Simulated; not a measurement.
# Magnetic state of 1 ML Cr on Ir(111), hcp site, 3 substrate layers from several starts, part 2 of 2

A self-consistent run ends on one state, which hangs on the start. Several orders of 1 ML Cr on Ir(111), hcp site, 3 substrate layers are therefore started and their energies compared.

Plane-wave spin-polarised DFT; first run at r²SCAN; each input names its own settings.

So far: The starting structure; Coarse relaxation; Relaxing the structure.

## (4) Order 1, typed as ferro +

Level of this step: r²SCAN; plane-wave spin-polarised DFT, collinear, PAW, self-consistent single point; PAW set soft_1.

The first start has every moment pointing the same way.

Input file input.yaml:

```yaml
crystal:
  lattice:
    - [2.70906759, 0.0, 0.0]
    - [-1.3545338, 2.34612135, 0.0]
    - [0.0, 0.0, 20.543893]
  atoms:
    - { symbol: Ir, position: [0.0, 0.0, 0.34140112] }
    - { symbol: Ir, position: [0.66666667, 0.33333333, 0.44733329] }
    - { symbol: Ir, position: [0.33333333, 0.66666667, 0.55651941] }
    - { symbol: Cr, position: [0.66666667, 0.33333333, 0.65922117], spin: 2.5 }
magnetization:
  spin_polarized: true
kpoints:
  mp_grid: { grid: [16, 16, 1] }
hamiltonian:
  xc: r2scan
  pseudopotentials: { kind: paw, paw: { folder: soft_1 } }
scf:
  occupations: { method: fermi_dirac, width: 0.1 }
checkpoint:
  write: ground.run
  compress: false
  write_wavefunctions: false
  write_every: 100000
```

Run with:

```bash
> dft run input.yaml --threads 4 --pin off --max-ram 8192MiB --backend cpu --events-out ev --progress --plain --runs-dir out
```

Numbers of over 12 decimals in the logs are rounded to 6 here.

The log of the run:

```text
[...]
Crystal: 4 atoms, lattice volume = 130.573 Å³
Basis set: ecut = 500 eV, 3267 PW (Γ), exchange–correlation on 80×80×600 points (64 copies of the dense FFT grid, shifted against one another)
Bands: 41, of which v1, the nominal top of the filled ones, is band 33 counted from 1 (32 counted from 0)
Symmetry: 6 space group operations
[...]
k-points: 30 of 256 (time reversal used)
[...]
Starting moments: Σ|m| = 2.5 μB on 1 of 4 sites
[...]
SCF iter   1: F=—  HF=-39231.625789 eV  |F-HF|=—  |Δ(HF+E_count)|=         —  Δρ=4.55e-2 (↑4.55e-2 ↓3.46e-2)  dr2=2.90e1  dr2_τ=7.46e-2  dr2_m=7.85e-2  M=2.136 μB ∫|m|=2.496 μB  β_m=1.00  ethr=3.10e-3  ⟨swp⟩=8.9  Hψ=26133  notcnv=0  defer=151
[...]
automatic band count: the SCF goes on with 48 bands, as 41 were too few: the levels above may hold too much charge
[...]
SCF iter   2: F=—  HF=-39230.183546 eV  |F-HF|=—  |Δ(HF+E_count)|=    1.44e0  Δρ=2.57e-2 (↑1.22e-2 ↓2.57e-2)  dr2=8.35e0  dr2_τ=1.63e-2  dr2_m=8.13e-2  M=2.280 μB ∫|m|=2.797 μB  β_m=0.84  ethr=3.10e-3  ⟨swp⟩=3.0  Hψ=5964  notcnv=0  defer=260  κ⁻¹=1.0e0(r=1)
[...]
SCF iter  23: F=-39230.512379 eV  HF=-39230.512379 eV  |F-HF|=3.38e-8  |Δ(HF+E_count)|=   2.20e-9  Δρ=1.54e-6 (↑1.54e-6 ↓7.71e-7)  dr2=3.65e-8  dr2_τ=6.95e-11  dr2_m=4.12e-10  M=3.268 μB ∫|m|=4.249 μB  ethr=6.68e-11  ⟨swp⟩=1.0  Hψ=6082  notcnv=0
SCF 1 converged in 23 iterations: F = -39230.512379 eV  dr2 = 3.65e-8
[...]
this state was not tested for a lower state beside it, because the mixer in use, unlike msr1, does not test its closes by its own steps (another_mixer; see scf.mixing.algorithm and scf.lower_state_search)
SCF converged after 23 iterations
Magnetization: 3.2679 μB (34.1339 up, 30.8661 down)
Absolute magnetization: 4.2527 μB (∫|ρ↑−ρ↓|, with the PAW one-centre terms)
[...]
Per-site moments (μB) at R_I (Å): [(-0.101319, 1.105504), (-0.155774, 1.105504), (-0.161113, 1.083392), (3.218209, 1.083392)]
Free energy (F): -39230.512379 eV
[...]
Internal energy: -39230.361857 eV  (E = F + TS)
E sigma→0 (E₀):  -39230.437118 eV
Entropy (-TS):   -0.150522 eV (-37.631 meV/atom)
Fermi energy:    7.196234 eV
[...]
```

Wall time 85 s (4 threads of AMD EPYC 7R43, shared host); peak memory 0.87 GiB; 5.2 min of CPU time.

Reading the cycles: dr2 is the Hartree energy of the density residual (eV), the measure of convergence; HF is the Harris–Foulkes estimate of the energy, which meets the free energy F at convergence.

Site moment by atom:

```tsv
atom	site moment (μB)
Ir1	-0.10
Ir2	-0.16
Ir3	-0.16
Cr4	3.22
```

The run ends ferromagnetic, with moments up to 3.22 μB.

## (5) Run 2 (antiferro q=(0,1/2,0) +−)

Wavevectors q are in fractions of the reciprocal vectors of the first cell as typed.

Opposed moments come next; the k mesh has the same density, so that energies compare.

The cell is doubled to 8 atoms to hold this order.

input.yaml, the sections that differ from step 4:

```yaml
crystal:
  lattice:
    - [2.70906759, 0.0, 0.0]
    - [-2.7090676, 4.6922427, 0.0]
    - [0.0, 0.0, 20.543893]
  atoms:
    - { symbol: Ir, position: [0.0, 0.0, 0.34140112] }
    - { symbol: Ir, position: [0.0, 0.5, 0.34140112] }
    - { symbol: Ir, position: [0.66666667, 0.166666665, 0.44733329] }
    - { symbol: Ir, position: [0.66666667, 0.666666665, 0.44733329] }
    - { symbol: Ir, position: [0.33333333, 0.333333335, 0.55651941] }
    - { symbol: Ir, position: [0.33333333, 0.833333335, 0.55651941] }
    - { symbol: Cr, position: [0.66666667, 0.166666665, 0.65922117], spin: 2.5 }
    - { symbol: Cr, position: [0.66666667, 0.666666665, 0.65922117], spin: -2.5 }
kpoints:
  mp_grid: { grid: [16, 8, 1] }
output:
  write_density: true
  write_potential: true
  elf: true
  volumetric_format: npy
# magnetization, hamiltonian, scf, checkpoint: as in step 4
```

The log of the run:

```text
[...]
Crystal: 8 atoms, lattice volume = 261.146 Å³
Basis set: ecut = 500 eV, 6575 PW (Γ), exchange–correlation on 80×160×600 points (64 copies of the dense FFT grid, shifted against one another)
Bands: 81, of which v1, the nominal top of the filled ones, is band 65 counted from 1 (64 counted from 0)
Symmetry: 2 space group operations
[...]
k-points: 41 of 128 (time reversal used)
[...]
Starting moments: Σ|m| = 5 μB on 2 of 8 sites
Starting magnetic order: antiferromagnet; a translation exchanges its spin sublattices: spin-degenerate at every k-point
[...]
SCF iter   1: F=—  HF=-78462.986421 eV  |F-HF|=—  |Δ(HF+E_count)|=         —  Δρ=3.68e-2 (↑3.68e-2 ↓3.68e-2)  dr2=4.55e1  dr2_τ=1.32e-1  dr2_m=4.22e-2  M=0.000 μB ∫|m|=4.975 μB  β_m=0.30  ethr=3.10e-3  ⟨swp⟩=7.4  Hψ=14397  notcnv=0  defer=38
[...]
SCF iter  20: F=-78461.919023 eV  HF=-78461.919023 eV  |F-HF|=6.51e-8  |Δ(HF+E_count)|=   6.86e-7  Δρ=3.73e-6 (↑3.73e-6 ↓3.73e-6)  dr2=9.58e-8  dr2_τ=6.97e-10  dr2_m=2.56e-8  M=0.000 μB ∫|m|=7.899 μB  ethr=7.69e-11  ⟨swp⟩=10.9  Hψ=12699  notcnv=0
SCF 1 converged in 20 iterations: F = -78461.919023 eV  dr2 = 9.58e-8
[...]
WARN: The output density's exchange-correlation potential varies sharply where the density is thin. Do not read a vacuum level from v_tot or v_xc, or from such a field of the output density. On a cell that repeats whose density bears no net charge and no dipole along the vacuum's axis use v_es (v_loc + v_h of the components); under efield.dipole_correction with no amplitude use v_es + v_field, which holds any externa [...]
[...]
SCF converged after 20 iterations
Magnetization: 0.0000 μB (65.0000 up, 65.0000 down)
Absolute magnetization: 7.9228 μB (∫|ρ↑−ρ↓|, with the PAW one-centre terms)
[...]
Per-site moments (μB) at R_I (Å): [(0.067928, 1.105504), (-0.067928, 1.105504), (0.086202, 1.105504), (-0.086202, 1.105504), (-0.037169, 1.083392), (0.037169, 1.083392), (3.192103, 1.083392), (-3.192103, 1.083392)]
Free energy (F): -78461.919023 eV
[...]
Internal energy: -78461.624822 eV  (E = F + TS)
E sigma→0 (E₀):  -78461.771922 eV
Entropy (-TS):   -0.294201 eV (-36.775 meV/atom)
Fermi energy:    6.997583 eV
[...]
--- Band table (eV; the first three rows and the last of 82) ---
  k-point 0 ↑: bands = [... 61 lower, 6.3565, 6.4676, 6.9373, 7.0824, 7.2544, 7.5306, 7.5682, 7.6817, ... 12 higher]
  k-point 1 ↑: bands = [... 61 lower, 6.4589, 6.5104, 6.6768, 6.9211, 7.0388, 7.1169, 7.5358, 7.7666, ... 12 higher]
  k-point 2 ↑: bands = [... 61 lower, 6.0472, 6.2908, 6.4071, 6.5521, 6.7942, 7.1624, 7.2411, 7.3440, ... 12 higher]
  k-point 40 ↓: bands = [... 61 lower, 6.2305, 6.8104, 6.9326, 7.1825, 7.9496, 8.0512, 8.4551, 8.7898, ... 12 higher]
```

Wall time 2.9 min (4 threads); peak memory 2.7 GiB.

Site moment by atom:

```tsv
atom	site moment (μB)
Ir1	0.07
Ir2	-0.07
Ir3	0.09
Ir4	-0.09
Ir5	-0.04
Ir6	0.04
Cr7	3.19
Cr8	-3.19
```

The run ends antiferromagnetic, with moments up to 3.19 μB, 112 meV an atom below the first run in free energy.

## (6) Energies of the orders

Lowest of the starts tried; no proof of the ground state. Ranking, by row:

```tsv
typed order	final state	order kept	energy over the lowest (meV an atom)	energy (meV a magnetic atom)	largest moment (μB)	net moment (μB a cell)	atoms
antiferro q=(0,1/2,0) +-	antiferromagnetic	yes	0	0	3.192	0	8
ferro +	ferromagnetic	yes	111.8	447.1	3.218	3.268	4
```

## (7) Outcome

| Quantity | Value |
| --- | --- |
| lowest state found | antiferromagnetic (typed antiferro q=(0,1/2,0) +−) |
| largest site moment in that state | 3.19 μB |
| net moment a cell in that state | 0 μB |
| next state | ferromagnetic, 447 meV a magnetic atom higher |

Of the runs that finished, the antiferromagnetic state from the start «antiferro q=(0,1/2,0) +−» lies lowest, with moments up to 3.19 μB, 447 meV a magnetic atom below the next, a ferromagnetic state. The moments on Cr change by no more than 1 % between the orders, so they keep their size.

**Limits.** Only free energies at a smearing of 0.1 eV are compared; with states at the Fermi level the differences shift at zero width. Only 2 distinct collinear end states were compared; further patterns, canted and longer-period orders are not in the ranking.

[Logs and program files are shortened in this print: banners, set-up blocks, solver, clock and traceback lines can be left out without a mark of their own.]

[Logs are printed without paths, hosts, clocks, repeated set-up lines and the standing remarks that a program may print on its own settings, such as how far it seeks lower states.]

[Hosts, paths, dates, database ids (printed as entryN), source tags and the programs' standing remarks are cut or masked in the printed files.]

[Where a cell is said to come from a database of computed structures, the database is the Materials Project.]
